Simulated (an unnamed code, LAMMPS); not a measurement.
# Which site? Al in place of Ga in glassy Ga2O3 (115 atoms), part 2 of 3

Aim: make Al in place of Ga at several sites of glassy Ga2O3 (115 atoms), relax each, and compare their energies.

unnamed code; Kohn-Sham DFT, PBE, PAW (set soft_2), plane waves.

The cell: 46 Ga and 69 O. The quench rate of 100 K/ps is many orders above laboratory rates. The network of bonds at the start is that of the classical potential that made the cell. Sampling is at Γ alone, for a cell whose shortest periodic width is 11 Å.

So far. Step 2 (Single point at the start): The r.m.s. force at the start is 0.60 eV/Å. Step 3 (Relaxation): The relaxation converged after 24 steps, 10.7 eV below its start, with a largest force component of 0.050 eV/Å.

### 4. Single point at the relaxed geometry

The electronic structure is read at the final geometry, in a run of its own.

The input, input.yaml:

```yaml
crystal:
  lattice:
    - [11.0541, 0.0, 0.0]
    - [0.0, 11.0541, 0.0]
    - [0.0, 0.0, 11.0541]
  atoms:
    - { symbol: Ga, position: [0.40652, 0.68929, 0.64533] }
    - { symbol: Ga, position: [0.44452, 0.26461, 0.06912] }
    - { symbol: Ga, position: [0.05381, 0.45388, 0.81279] }
    - { symbol: Ga, position: [0.68769, 0.98726, 0.30172] }
    - { symbol: Ga, position: [0.21123, 0.71509, 0.84515] }
    - { symbol: Ga, position: [0.51732, 0.90279, 0.5651] }
    [... 103 atom lines left out ...]
    - { symbol: O, position: [0.85216, 0.54218, 0.21484] }
    - { symbol: O, position: [0.05162, 0.82871, 0.38295] }
    - { symbol: O, position: [0.69634, 0.98419, 0.07496] }
    - { symbol: O, position: [0.14237, 0.78317, 0.11516] }
    - { symbol: O, position: [0.98773, 0.56743, 0.70317] }
    - { symbol: O, position: [0.97322, 0.02927, 0.69076] }
kpoints:
  mp_grid: { grid: [1, 1, 1] }
hamiltonian:
  xc: pbe
scf:
  occupations: { method: fixed }
output:
  forces: true
  stress: true
  populations: true
  dos:
    method: { smearing: { sigma: 0.15 } }
    de: 0.1
    projected: { site_lists: { Ga: [Ga], O: [O] } }
  eigenvalues: true
  write_density: true
  write_potential: true
  volumetric_format: npy
```

Started as:

```sh
$ dft run input.yaml --threads 4 --pin off --max-ram 8192MiB --backend cpu --events-out ev --progress --plain --runs-dir out
```

Numbers of over 12 decimals in the logs are rounded to 6 here.

The program printed:

```text
[...]
Crystal: 115 atoms, lattice volume = 1350.735 Å³
Basis set: ecut = 420 eV, 26529 PW (Γ), exchange–correlation on 150×150×150 points (8 copies of the dense FFT grid, shifted against one another)
Bands: 621, of which v1, the nominal top of the filled ones, is band 506 counted from 1 (505 counted from 0)
Symmetry: 1 space group operations
[...]
k-points: 1
[...]
SCF iter   1: F=—  HF=-213192.267040 eV  |F-HF|=—  |Δ(HF+E_count)|=         —  Δρ=2.50e-3  dr2=9.82e-2  ethr=1.77e-3  ⟨swp⟩=5.0  Hψ=1813  notcnv=0  defer=112
[...]
SCF iter  10: F=-213192.268756 eV  HF=-213192.268756 eV  |F-HF|=4.83e-9  |Δ(HF+E_count)|=   1.97e-8  Δρ=1.69e-6  dr2=3.87e-8  ethr=9.88e-12  ⟨swp⟩=16.0  Hψ=4575  notcnv=0
SCF 1 converged in 10 iterations: F = -213192.268756 eV  dr2 = 3.87e-8
[...]
SCF converged after 10 iterations
Free energy (F): -213192.268756 eV
[...]
Internal energy: -213192.268756 eV  (E = F + TS)
E sigma→0 (E₀):  -213192.268756 eV
Fermi energy:    7.228225 eV
[...]
--- Forces (eV/Å), atoms counted from 1 ---
  atom   1  Ga     0.01137331     0.01578204     0.00446325
  atom   2  Ga     0.04996249    -0.02468063     0.00225868
  atom   3  Ga    -0.01603532     0.00591110    -0.00583439
  atom   4  Ga    -0.00230768     0.00290545    -0.01700787
  atom   5  Ga    -0.00754982     0.01562672     0.01318704
  atom   6  Ga     0.02801860     0.00240718     0.00710252
  atom   7  Ga     0.02607739     0.00144296     0.00455477
  atom   8  Ga     0.02213614    -0.00977266     0.00129761
  atom   9  Ga     0.00117870     0.00661607     0.00002895
  atom  10  Ga    -0.00306772     0.01169789     0.01379425
  atom  11  Ga    -0.01096238    -0.00956458     0.01930809
  atom  12  Ga    -0.01900422    -0.00658733    -0.00310008
  atom  13  Ga    -0.00548581     0.02874768     0.02447118
  atom  14  Ga    -0.00000868    -0.00232493     0.00355418
[...]
atom 114  O      0.00373910    -0.00435069     0.00363143
  atom 115  O     -0.00451597    -0.00252259     0.00195507
  max |Σ_I F_I| component: 9.01e-5 eV/Å
--- Stress (GPa, compression-positive) ---
       -3.458457       1.705894       0.439791
        1.705893      -4.773766       0.639415
        0.439791       0.639415      -5.560661
  P = ⅓ Tr σ = -4.5976 GPa (-45.976 kbar)
--- Band table (eV) ---
[...]
--- Löwdin populations: 115 sites ---
  site symbol       q [e]
     0     Ga     11.9647
     1     Ga     11.9634
     2     Ga     11.9800
[...]
114      O      6.6561
  spilling = 0.003151 (of n_electrons = 1012.000000)
```

Elapsed: 19 s, on 4 threads of Intel Xeon 6975P-C (Granite Rapids), shared host; peak memory 2.4 GiB.

Numbers from this run:

| Quantity | Value |
| --- | --- |
| free energy | -213192.2688 eV |
| free energy per atom | -1853.8458 eV/atom |
| SCF cycles | 10 |
| pressure | -4.598 GPa |
| r.m.s. force component | 0.01061 eV/Å |
| longest force | 0.05577 eV/Å |
| Fermi energy | 7.228 eV |
| gap (highest filled to lowest empty level) | 0.8626 eV |
| spilling of the projection | 0.003151 |

Löwdin charges by element and coordination (they lack the spilled electrons, 0.028 e an atom on average):

```csv
element,coordination,atoms,mean charge (e),spread,least,most
Ga,all,46,1.03,0.0136,1.00,1.06
Ga,4,13,1.04,0.0119,1.01,1.06
Ga,5,27,1.02,0.0114,1.00,1.04
Ga,6,6,1.01,0.0075,1.00,1.02
O,all,69,-0.638,0.014,-0.671,-0.607
O,2,1,-0.671,0,-0.671,-0.671
O,3,51,-0.641,0.0123,-0.669,-0.607
O,4,17,-0.625,0.0093,-0.649,-0.608
```

Density of states as counts of states in windows of 1 eV (from the Fermi level), total and the larger projections:

```csv
from (eV),to (eV),total,O p,Ga p,Ga s
-10,-8,0.0,0.0,0.0,0.0
-8,-7,8.5,5.0,0.4,2.8
-7,-6,39.6,23.8,2.1,11.7
-6,-5,32.7,20.7,2.6,7.1
-5,-4,54.2,39.1,9.4,3.1
-4,-3,62.6,49.3,9.3,1.5
-3,-2,75.5,64.9,7.1,0.8
-2,-1,99.2,92.5,3.1,0.4
-1,0,40.8,39.3,0.5,0.1
0,1,2.7,0.9,0.1,1.2
1,2,0.1,0.0,0.0,0.1
2,3,0.3,0.1,0.1,0.1
3,4,14.3,4.1,2.4,5.2
4,5,31.4,8.7,6.0,12.6
```

With fixed occupations the program's Fermi level is the highest filled level.

Between -20 and -10 eV lie 598 more states.

The levels nearest the highest filled one (over half full), pooled over k-points and spins:

```csv
level less the highest filled one (eV),occupation
-0.541,2
-0.471,2
-0.451,2
-0.383,2
-0.295,2
0,2
0.863,0
3.15,0
3.24,0
3.32,0
3.36,0
3.44,0
```

Electrostatic potential energy in the bc plane at fractional x = 0.518, with atoms of Ga and O within 0.2 Å of it. With pseudopotentials it is smooth inside the atoms' cores, unlike the true potential.

Ten even steps from '_' (-30 eV) to '@' (13 eV), each cell a mean:
```
##%%@@@@@@@@%%##%%@@@@@@@@@@@@@@%%++--------##%%@@@@@@@@%%%%##
..--%%@@%%%%%%%%@@@@@@@@@@@@@@@@%%##++====**%%@@@@@@%%%%%%##::
____**##++++**%%@@@@@@@@@@@@@@==::==##%%%%%%@@@@@@%%%%%%%%++__
::==##==------++%%@@@@@@@@@@##______##@@@@@@@@@@@@%%%%%%%%%%==
@@%%##==------++%%@@@@@@@@@@%%==::==%%@@@@@@@@@@%%%%%%%%@@@@@@
@@@@%%**====++##%%@@@@@@@@@@@@%%%%@@@@@@@@@@@@##::..==%%@@@@@@
@@@@@@%%%%##%%%%##%%@@@@@@@@@@@@@@@@@@@@@@@@@@++____..##@@@@@@
@@@@@@@@@@@@@@@@@@@@@@@@@@@@@@@@##**##@@@@%%%%##--::==%%%%%%@@
@@@@@@@@@@@@@@@@@@@@@@@@@@@@@@##..__::%%%%%%%%%%%%%%**++++**%%
%%@@@@@@@@@@%%%%@@@@@@@@@@@@@@##..__::%%@@@@@@@@%%##==------++
%%@@@@@@@@@@%%%%%%@@@@@@@@%%####****%%@@@@@@@@@@%%##--------==
%%@@@@@@@@@@@@%%##--::**%%**======**%%@@@@@@@@@@@@%%++----==**
@@@@@@@@@@@@@@@@==____..##++------++%%@@@@@@@@@@@@@@%%######%%
@@@@@@@@@@@@@@@@**....==%%**==--==**%%@@@@@@@@@@@@@@@@@@@@@@@@
@@@@@@@@@@@@%%%%%%%%%%@@@@%%######%%@@@@@@%%%%%%%%@@@@@@@@@@@@
@@@@@@@@@@%%%%%%%%@@@@@@@@@@@@@@@@@@@@@@%%**====**%%@@@@@@@@@@
@@@@@@@@@@@@%%%%%%@@@@@@@@@@@@@@@@@@@@@@##------==##%%**::--##
@@@@@@@@@@@@@@@@@@##--::**%%@@@@@@@@@@@@##==----==##%%::____--
@@@@@@%%%%@@@@@@@@==____::%%@@@@@@@@@@@@%%**++++**%%@@++::::**
%%%%%%++==%%@@@@@@##::::**@@@@@@@@@@@@@@@@%%%%%%@@@@@@@@%%%%%%
==++##****%%%%%%%%%%%%%%@@@@@@@@@@@@@@@@@@@@@@@@@@@@@@@@%%**==
----++%%@@%%%%**++**%%@@@@@@@@@@@@@@%%%%%%%%@@@@@@@@@@%%**----
----++%%@@@@##**++**##@@@@@@@@@@@@##++====**%%@@@@@@@@%%**----
==++##%%@@@@%%######%%@@@@@@@@@@%%++------==##@@@@@@@@%%##++==
```
Columns run along b (11.1 Å; values clipped at the 3rd and 97th percentile), rows up along c (11.1 Å). Atoms in or near the plane, at fractional coordinates: Ga at (0.90, 0.57), Ga at (0.63, 0.99), Ga at (0.00, 0.07), O at (0.52, 0.84), O at (0.81, 0.72), O at (0.32, 0.47), O at (0.92, 0.26), O at (0.01, 0.89), O at (0.35, 0.22).

Valence density in the bc plane at fractional x = 0.518, with atoms of Ga and O within 0.2 Å of it. It is the smooth field of the valence electrons, not physical close to the nuclei.

Values in e/Å³, 13 rows by 16 columns, each cell a mean:
```
 2  0  0  1  0  0  0  0  0  4 11  0  0  0  0  1
 5  1  2  1  0  0  0  1  4  1  0  0  0  0  0  3
 0  1  7  2  0  0  0  1  3  1  0  0  1  1  0  0
 0  0  0  0  1  0  0  0  0  0  0  0  3  4  0  0
 0  0  0  0  0  0  0  0  3  3  0  0  1  1  1  0
 0  0  0  0  0  0  0  0  2  2  0  0  0  1 21  3
 0  0  0  0  2  4  1  2  2  0  0  0  0  0  1  0
 0  0  0  0  1  2  0  1  1  0  0  0  0  0  0  0
 0  0  0  0  0  0  0  0  0  0  0  1  1  0  1  1
 0  0  0  0  0  3  1  0  0  0  0  3  2  1  4  3
 0  1  1  0  1  3  1  0  0  0  0  0  0  0  1  1
 9  1  1  0  0  0  0  0  0  0  0  0  0  0  0  6
 7  0  0  1  1  0  0  0  0  4  9  0  0  0  0  4
```
Columns run along b (11.1 Å), rows up along c (11.1 Å). Atoms in or near the plane, at fractional coordinates: Ga at (0.90, 0.57), Ga at (0.63, 0.99), Ga at (0.00, 0.07), O at (0.52, 0.84), O at (0.81, 0.72), O at (0.32, 0.47), O at (0.92, 0.26), O at (0.01, 0.89), O at (0.35, 0.22).

Filled and empty levels are parted by 0.863 eV (at Γ alone); a semilocal functional tends to put such gaps too low. In a disordered cell it changes from sample to sample, and tail or defect levels can set it. Mean Löwdin charges: Ga +1.03, O -0.64 e (they miss 0.32 % of the electrons, so they add up to more than the cell's charge). The largest share in the top eV of filled states is O p (97 % of the projected weight), and in the lowest eV of empty states Ga s (64 % of the projected weight).

### 5. Al on a site of Ga, site Ga39

The site has 4 bonded neighbours (O4) at 1.93 Å on average, by cutoffs that count no bonds between two metal atoms or like ions. The change is made in the relaxed cell and the atoms are relaxed again, with spin allowed.

The input, input.yaml:

```yaml
crystal:
  lattice:
    - [11.0541, 0.0, 0.0]
    - [0.0, 11.0541, 0.0]
    - [0.0, 0.0, 11.0541]
  atoms:
    [... atom lines 1 to 35 left out ...]
    - { symbol: Ga, position: [0.62154, 0.23981, 0.34879] }
    - { symbol: Ga, position: [0.82641, 0.38941, 0.50193] }
    - { symbol: Ga, position: [0.21787, 0.80486, 0.43871] }
    - { symbol: Al, position: [0.23239, 0.07232, 0.05259], spin: 0.6 }
    - { symbol: Ga, position: [0.90675, 0.70087, 0.79039] }
    - { symbol: Ga, position: [0.72685, 0.17247, 0.0634] }
    - { symbol: Ga, position: [0.37633, 0.02226, 0.2891] }
    [... atom lines 43 to 115 left out ...]
magnetization:
  spin_polarized: true
kpoints:
  mp_grid: { grid: [1, 1, 1] }
hamiltonian:
  xc: pbe
scf:
  occupations: { method: fermi_dirac, width: 0.025 }
  lower_state_search: "off"
output:
  forces: true
  eigenvalues: true
relax:
  f_tol: 0.05
  max_steps: 90
```

The program printed:

```text
[...]
Crystal: 115 atoms, lattice volume = 1350.735 Å³
Basis set: ecut = 420 eV, 26529 PW (Γ), exchange–correlation on 150×150×150 points (8 copies of the dense FFT grid, shifted against one another)
Bands: 618, of which v1, the nominal top of the filled ones, is band 501 counted from 1 (500 counted from 0)
Symmetry: 1 space group operations
[...]
k-points: 1
[...]
Starting moments: Σ|m| = 3 μB on 5 of 115 sites
[...]
SCF iter   1: F=—  HF=-209975.577701 eV  |F-HF|=—  |Δ(HF+E_count)|=         —  Δρ=5.28e-2 (↑5.19e-2 ↓5.28e-2)  dr2=7.64e1  dr2_m=9.97e-1  M=0.000 μB ∫|m|=0.603 μB  β_m=0.30  ethr=3.10e-3  ⟨swp⟩=6.0  Hψ=4099  notcnv=0  defer=130
[...]
spin=Collinear: Resta preconditioning applied to the charge; magnetization (m = ρ↑ − ρ↓) channel mixes plain (no charge-response kernel on spin).
SCF iter   2: F=—  HF=-209959.867981 eV  |F-HF|=—  |Δ(HF+E_count)|=    1.57e1  Δρ=3.43e-2 (↑3.40e-2 ↓3.43e-2)  dr2=3.19e1  dr2_m=5.47e-1  M=0.000 μB ∫|m|=0.472 μB  β_m=0.30  ethr=3.10e-3  ⟨swp⟩=3.0  Hψ=2396  notcnv=0  defer=220
[...]
SCF iter   7: F=—  HF=-209949.097832 eV  |F-HF|=—  |Δ(HF+E_count)|=   1.60e-2  Δρ=1.61e-3 (↑1.60e-3 ↓1.61e-3)  dr2=3.05e-3  dr2_m=3.06e-2  M=0.000 μB ∫|m|=0.143 μB  β_m=0.30  ethr=2.31e-6  ⟨swp⟩=2.0  Hψ=1964  notcnv=0  defer=220
[...]
spin-set hold released at iteration 7 (site moments contracting): the magnetisation degrees of freedom join the quasi-Newton model from the next iteration; the mixer history was flushed
SCF iter   8: F=—  HF=-209949.108558 eV  |F-HF|=—  |Δ(HF+E_count)|=   1.07e-2  Δρ=1.22e-3 (↑1.22e-3 ↓1.22e-3)  dr2=1.92e-3  dr2_m=1.76e-2  M=0.000 μB ∫|m|=0.113 μB  β_m=0.65  ethr=3.05e-7  ⟨swp⟩=2.0  Hψ=1955  notcnv=0  defer=220
[...]
SCF iter  12: F=-209949.123520 eV  HF=-209949.123521 eV  |F-HF|=9.80e-7  |Δ(HF+E_count)|=   2.02e-5  Δρ=1.05e-5 (↑1.05e-5 ↓1.05e-5)  dr2=6.48e-6  dr2_m=4.46e-9  M=-0.000 μB ∫|m|=0.000 μB  ethr=2.01e-9  ⟨swp⟩=3.0  Hψ=3955  notcnv=0
WARN: the starting moments were not kept: the SCF closed with an absolute magnetisation of 1.4e-4 μB, where they sum to 3 μB in size (5 sites). That is at most 0.1 of that sum. Measured as dr2_m measures the in/out step, that magnetisation stands 6.9e-10 eV from none, [...]
SCF 1 converged in 12 iterations: F = -209949.123520 eV  dr2 = 6.48e-6
[...]
relax step   1: F+E_penalty+E_count = -209949.12352022 eV  Δ(F+E_penalty+E_count) = +0.000e0 eV  max|allowed force component| = 1.220e0 eV/Å  Δτ_max = 0.0000 Å  (12 SCF iters, dr2 threshold 6.25e-5 eV, accepted)
[...]
relax step   2: F+E_penalty+E_count = -209949.25579445 eV  Δ(F+E_penalty+E_count) = -1.323e-1 eV  max|allowed force component| = 6.846e-1 eV/Å  Δτ_max = 0.0417 Å  (5 SCF iters, dr2 threshold 9.30e-5 eV, accepted)
[...]
relax step   3: F+E_penalty+E_count = -209949.32631747 eV  Δ(F+E_penalty+E_count) = -7.052e-2 eV  max|allowed force component| = 1.759e-1 eV/Å  Δτ_max = 0.0642 Å  (6 SCF iters, dr2 threshold 2.93e-5 eV, accepted)
[...]
relax step   4: F+E_penalty+E_count = -209949.33336251 eV  Δ(F+E_penalty+E_count) = -7.045e-3 eV  max|allowed force component| = 1.201e-1 eV/Å  Δτ_max = 0.0070 Å  (7 SCF iters, accepted)
[...]
relax step   5: F+E_penalty+E_count = -209949.33284387 eV  Δ(F+E_penalty+E_count) = +5.186e-4 eV  max|allowed force component| = 4.538e-1 eV/Å  Δτ_max = 0.0394 Å  (9 SCF iters, rejected (line search))
[...]
relax step   6: F+E_penalty+E_count = -209949.34093285 eV  Δ(F+E_penalty+E_count) = -7.570e-3 eV  max|allowed force component| = 5.731e-2 eV/Å  Δτ_max = 0.0189 Å  (9 SCF iters, accepted)
[...]
relax step   7: F+E_penalty+E_count = -209949.34344636 eV  Δ(F+E_penalty+E_count) = -2.514e-3 eV  max|allowed force component| = 1.007e-2 eV/Å  Δτ_max = 0.0156 Å  (9 SCF iters, accepted)
SCF converged after 9 iterations
Magnetization: 0.0000 μB (501.0000 up, 501.0000 down)
Absolute magnetization: 0.0000 μB (∫|ρ↑−ρ↓|, with the PAW one-centre terms)
[...]
Per-site moments (μB) at R_I (Å): [(1.2289553915804684e-10, 0.755378), (2.948931166205408e-9, 0.787159), (2.2412632108617394e-11, 0.780113), (-9.186973004609178e-11, 0.763893), (3.643943210344638e-11, 0.784987), [...]
Free energy (F): -209949.343446 eV
[...]
Internal energy: -209949.343446 eV  (E = F + TS)
E sigma→0 (E₀):  -209949.343446 eV
Entropy (-TS):   -0.000000 eV (-0.000 meV/atom)
Fermi energy:    7.622572 eV
[...]
--- Forces (eV/Å), atoms counted from 1 ---
  atom   1  Ga     0.00203918     0.00323949    -0.00404810
  atom   2  Ga     0.00101998     0.00132416     0.00522207
  atom   3  Ga     0.00443260    -0.00300543     0.00254023
  atom   4  Ga    -0.00014929     0.00082012    -0.00604470
  atom   5  Ga     0.00033439    -0.00264424     0.00064112
  atom   6  Ga    -0.00175884    -0.00211698    -0.00148957
  atom   7  Ga    -0.00069476     0.00490623    -0.00089254
  atom   8  Ga     0.00231866    -0.00129188    -0.00177595
  atom   9  Ga    -0.00213224    -0.00092231     0.00263734
  atom  10  Ga    -0.00190775    -0.00060552    -0.00631115
  atom  11  Ga     0.00110642     0.00087669    -0.00493594
  atom  12  Ga     0.00014132     0.00097175     0.00035045
  atom  13  Ga    -0.00048718     0.00407149    -0.00330937
  atom  14  Ga    -0.00000364    -0.00001919     0.00239661
[...]
atom 114  O     -0.00102208     0.00135663     0.00156956
  atom 115  O      0.00320165    -0.00269445     0.00425161
  max |Σ_I F_I| component: 7.15e-5 eV/Å
--- Band table (eV) ---
[...]
--- Relaxed structure (7 steps of the walk, 6 accepted, 0 SCFs on fresh bases) ---
  F+E_penalty+E_count = -209949.34344636 eV   max|allowed force component| = 1.007e-2 eV/Å
  atoms:
    - { symbol: Ga, position: [0.406179, 0.688940, 0.644607] }
    - { symbol: Ga, position: [0.445166, 0.264211, 0.069550] }
    - { symbol: Ga, position: [0.053952, 0.453433, 0.812872] }
    - { symbol: Ga, position: [0.687091, 0.986739, 0.299880] }
[...]
- { symbol: O, position: [0.976092, 0.028862, 0.693335] }
```

Wall time 3 min (4 threads); peak memory 4.1 GiB.

The program notes that starting moments were not kept.

The relaxation converged after 7 steps, 0.220 eV below its start, with a largest force component of 0.010 eV/Å.

(Continued in part 3 of 3.)

[Logs are printed without paths, hosts, clocks, repeated set-up lines and the standing remarks that a program may print on its own settings, such as how far it seeks lower states.]

[Hosts, paths, dates, database ids (printed as entryN), source tags and the programs' standing remarks are cut or masked in the printed files.]
